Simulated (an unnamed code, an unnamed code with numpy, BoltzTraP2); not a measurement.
# Band extrema and thermoelectric coefficients of Li3SF (invented, antiperovskite type), part 2 of 2

Aim: where do the bands of Li3SF (invented, antiperovskite type) have their extrema, how heavy are electrons and holes, and what Seebeck coefficient follows?

unnamed code; DFT PBEsol, scalar-relativistic, plane waves, PAW.

So far, gap on the ground-state mesh (eV): step 2 (a first look on a coarse mesh) 2.60; step 3 (relaxing cell and atoms, k-mesh 6×6×6, smearing width 0.02 eV) 3.90; step 7 (k-mesh 6×6×6, smearing width 0.01 eV, other band count) 3.90.

## 8. Boltzmann transport at constant relaxation time (continued)

The density of states has structure finer than the step of the table below, so its rows give means over 0.25 eV, whole bins alone (the curve runs from -1.5 to 5.38 eV). Peaks (eV: height): -1.380: 22.1, -0.420: 14.9, -0.180: 19.0, 5.060: 3.25.

The density of states by energy, zero at the valence-band maximum; means over each step:

```tsv
energy (eV)	density of states (states/eV/cell)
-1.25	11.8
-1.00	5.70
-0.75	0.644
-0.50	8.25
-0.25	13.1
0.00	2.48
0.25	0
0.50	0
0.75	0
1.00	0
1.25	0
1.50	0
1.75	0
2.00	0
2.25	0
2.50	0
2.75	0
3.00	0
3.25	0
3.50	0
3.75	3.0e-4
4.00	0.0708
4.25	0.420
4.50	0.843
4.75	1.32
5.00	2.45
5.25	2.11
```

Settings: bands on 12×12×12 points, 599 star functions (5 a point), sums on 77×77×77; no shift of the gap.

The thermal density-of-states mass of electrons, 0.53 mₑ, agrees with 0.52 mₑ from the curvature and the valley count.

## 9. The same bands in BoltzTraP2

A public code on the same bands checks the own sums.

This step: DFT PBEsol, scalar-relativistic, plane waves, PAW; rigid bands, constant relaxation time (BoltzTraP2 26.3.1).

The run is started by

```bash
$ btp2 -vv -n 4 interpolate -m 5 -e -0.2 -E 0.2 boltztrap.boltztrap
$ btp2 -vv -n 4 integrate interpolation.bt2 200:900:200
```

Wall time 2.8 s (4 threads of AMD EPYC 9R45, shared host); peak memory 0.5 GiB.

Resolved: 1.6 or more steps of the interpolation mesh to the thermal or Fermi wavevector, and some 400 points in the thermal shell; interpolated between the rows of .condtens and .halltens to the stated doping; x, y and z agree. Transport, by row, the first 40 of 48 rows:

```tsv
T (K)	doping (cm^-3, + holes)	mu - E_VBM (eV)	S x (uV/K)	sigma/tau x (1/(Ω m s))	kappa_e/tau x (W/(m K s))	R_H xyz, B along z (cm³/C)	resolved by the mesh
200	-1.00e21	4.318	-29.9	4.56e19	2.09e14	-0.0062	no
200	-3.00e20	4.169	-37.9	1.46e19	7.91e13	-0.0208	no
200	-1.00e20	4.046	-45.5	5.11e18	2.36e13	-0.0627	no
200	-3.00e19	3.962	-91.2	1.57e18	6.69e12	-0.21	no
200	-1.00e19	3.922	-171.4	5.39e17	2.03e12	-0.618	no
200	-1.00e18	3.872	-357.4	5.44e16	1.97e11	-6.14	no
200	1.00e18	0.0993	717.3	1.34e16	4.60e10	5.03	yes
200	1.00e19	0.0595	519.2	1.34e17	4.62e11	0.503	yes
200	3.00e19	0.0402	425	4.02e17	1.39e12	0.168	yes
200	1.00e20	0.0183	322.8	1.34e18	4.63e12	0.0502	yes
200	3.00e20	-0.0038	232.2	3.96e18	1.40e13	0.0167	yes
200	1.00e21	-0.0347	140.7	1.25e19	4.82e13	0.00501	yes
400	-1.00e21	4.313	-55.2	4.49e19	4.33e14	-0.00625	yes
400	-3.00e20	4.156	-84.9	1.48e19	1.53e14	-0.0204	no
400	-1.00e20	4.037	-103.6	5.02e18	5.14e13	-0.0632	no
400	-3.00e19	3.947	-169.8	1.54e18	1.35e13	-0.212	no
400	-1.00e19	3.894	-253	5.21e17	4.24e12	-0.63	yes
400	-1.00e18	3.807	-446.4	5.25e16	4.10e11	-6.27	yes
400	1.00e18	0.2413	810.6	1.09e16	6.89e10	4.89	yes
400	1.00e19	0.1619	612.4	1.09e17	6.91e11	0.489	yes
400	3.00e19	0.1238	517.9	3.26e17	2.07e12	0.163	yes
400	1.00e20	0.0817	414.7	1.08e18	6.91e12	0.0487	yes
400	3.00e20	0.042	321.8	3.21e18	2.06e13	0.0162	yes
400	1.00e21	-0.0054	224	1.02e19	6.76e13	0.00474	yes
600	-1.00e21	4.305	-79.1	4.48e19	6.26e14	-0.00619	yes
600	-3.00e20	4.138	-121.2	1.45e19	2.22e14	-0.0205	yes
600	-1.00e20	4.018	-159.9	4.98e18	7.99e13	-0.0628	no
600	-3.00e19	3.92	-233.7	1.52e18	2.27e13	-0.21	yes
600	-1.00e19	3.852	-319.2	5.10e17	7.34e12	-0.631	yes
600	-1.00e18	3.727	-513.5	5.12e16	7.20e11	-6.3	yes
600	1.00e18	0.4015	863.3	8.72e15	6.75e10	4.42	yes
600	1.00e19	0.2824	664.9	8.72e16	6.75e11	0.442	yes
600	3.00e19	0.2255	570.3	2.61e17	2.02e12	0.147	yes
600	1.00e20	0.1628	466.9	8.68e17	6.73e12	0.044	yes
600	3.00e20	0.1048	373	2.58e18	2.01e13	0.0145	yes
600	1.00e21	0.0385	272.1	8.33e18	6.53e13	0.0042	yes
800	-1.00e21	4.294	-101	4.44e19	8.01e14	-0.00618	yes
800	-3.00e20	4.116	-154.2	1.43e19	2.84e14	-0.0206	yes
800	-1.00e20	3.99	-208.8	4.90e18	1.04e14	-0.0625	yes
800	-3.00e19	3.881	-290.7	1.49e18	3.15e13	-0.209	yes
```

Where its mesh resolves the carriers it lies within 2 µV/K of the own sums, in the mean over directions.

## 10. Transport again, with the gap or the interpolation changed

Another number of star functions tests whether the interpolation has settled.

This step: DFT PBEsol, scalar-relativistic, plane waves, PAW (unnamed code with numpy post-processing).

Mean of the diagonal. Table of Seebeck coefficient by n-type doping:

```tsv
n-type doping (cm^-3)	300 K (μV/K)	600 K (μV/K)	900 K (μV/K)
1.0e17	-608	-713	-798
1.0e18	-410	-515	-600
3.0e18	-317	-421	-506
1.0e19	-219	-320	-404
3.0e19	-138	-234	-315
1.0e20	-75.1	-158	-230
3.0e20	-65.2	-121	-170
1.0e21	-41.7	-79.3	-111
```

Mean of the diagonal. Table of Seebeck coefficient by p-type doping:

```tsv
p-type doping (cm^-3)	300 K (μV/K)	600 K (μV/K)	900 K (μV/K)
1.0e17	970	1062	1102
1.0e18	772	863	904
3.0e18	677	769	809
1.0e19	574	665	706
3.0e19	479	570	611
1.0e20	376	467	507
3.0e20	284	373	413
1.0e21	188	272	310
```

Settings: bands on 12×12×12 points, 1342 star functions (12 a point), sums on 105×105×105; no shift of the gap.

For p-type 1e18 cm⁻³ at 900 K the Seebeck coefficient goes from 904 to 904 µV/K.

## 11. What came out

- gap: 3.901 eV, indirect
- valence-band maximum: M
- conduction-band minimum: Γ
- electron masses (mₑ): 0.515, 0.515, 0.515
- hole valleys: 3
- hole masses along [100], from the top branch down (mₑ): 2.37, 2.37
- hole masses along [111], from the top branch down (mₑ): 3.97, 1.26
- Seebeck coefficient at 300 K, n-type 1e19 cm⁻³ (x, y, z): -219, -219, -219 µV/K
- Seebeck coefficient at 300 K, p-type 1e19 cm⁻³ (x, y, z): 574, 574, 574 µV/K

What this shows: Li3SF (invented, antiperovskite type) has an indirect gap of 3.90 eV at this level, from M to Γ, with conductivity masses of 0.52 mₑ (from the curvature) for electrons and 2.3 mₑ (thermal average) for holes. The conduction valley is nearly isotropic. A second conduction valley lies only 0.239 eV higher and fills at high doping or temperature. The valence top is 2-fold degenerate, so holes have several branches whose masses depend on direction. At 1e20 cm⁻³ and 300 K the power factor over τ is larger for holes, by a factor of 5.9; equal relaxation times are assumed, which favours heavy bands. BoltzTraP2 and the finer own interpolation differ by 0 µV/K in the median over 11 shared points, 1 at most. Between 1e17 and 1e18 cm⁻³ the Seebeck coefficient of holes falls by 198 µV/K, the (k/e) ln 10 = 198 µV/K a decade of a non-degenerate gas. Holes in wide-gap halides tend to trap themselves and hop, and such crystals are hard to dope, so the p-type rows are formal. Semilocal functionals usually give gaps that are too small, and light masses that are too light along with them. The structure was built on a prototype and is not known to exist; its stability against other structures was not tested. A zone-centre mode is imaginary: this structure is unstable and would distort. Heavy hole masses rest on level differences of a few meV, which the changing plane-wave count disturbs at this cutoff; they can be off by a quarter.

[Launcher and loader lines and one remark on files are left out of these logs.]

[Logs are printed without paths, hosts, clocks, repeated set-up lines and the standing remarks that a program may print on its own settings, such as how far it seeks lower states.]

[Hosts, paths, dates, database ids (printed as entryN), source tags and the programs' standing remarks are cut or masked in the printed files.]
